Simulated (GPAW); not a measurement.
Computed results, one entry a study.

A Ti chain with two O atoms in line: relaxation, then transmission at several levels. The cell holds 18 atoms: 16 Ti and 2 O. Its edges and angles: a = 9.000 Å, b = 9.000 Å, c = 38.898 Å, α = 90.0°, β = 90.0°, γ = 90.0°. Regions: left lead, 8 atoms (8 Ti); channel, 2 atoms (2 O); right lead, 8 atoms (8 Ti). Vacuum lies along a and b. The structure is stacked along c, and the current runs across the ab planes. The calculation used GPAW LCAO, PAW setups; Landauer transmission from Green's functions with principal layers (ASE), zero bias (and 2 further levels or steps) in GPAW 26.7.0, with DZP basis, PBE, grid spacing 0.18 Å, smearing width 0.1 eV, energies (-2, 2, 0.025) eV, broadening 0.0001 eV, 1×1×2 SCF mesh, 10 k-points along the leads, period 11.5 Å, temperature 300 K, bias (0.1, 0.2, 0.5, 1, 1.5, 2) V in one of its runs. The conductance is 0.623 G₀ and the transmission at the Fermi level, mean of the spins is 0.624. It took 7 runs, 52 min in all on 1 thread of Arm Neoverse V1, shared host (the runs of this entry). In the dzp basis the junction conducts 0.623 G₀ at 300 K, with T = 0.624 a spin at the Fermi level; the szp basis reaches that conductance within 10 %. Relaxation moved atoms by up to 0.29 Å and took the conductance from 1.40 to 0.623 G₀, as a ratio a larger change than the step from dzp to the minimal basis. This run has no spin polarisation, although Ti can carry a moment. The leads kept an estimated spacing and the cell its length, so the junction may be under some tension or compression. The geometry comes from the orbital basis, which tends to overbind, and kept the symmetry of the start, so a structure of lower symmetry may lie lower. The run had no spin polarisation, so a magnetic state, which chains and small molecules with open shells often have, wasn't tested. The currents use the zero-bias T(E) throughout, which holds only while the bias is small against the distance to the nearest feature.

[Hosts, paths, dates, database ids (printed as entryN), source tags and the programs' standing remarks are cut or masked in the printed files.]
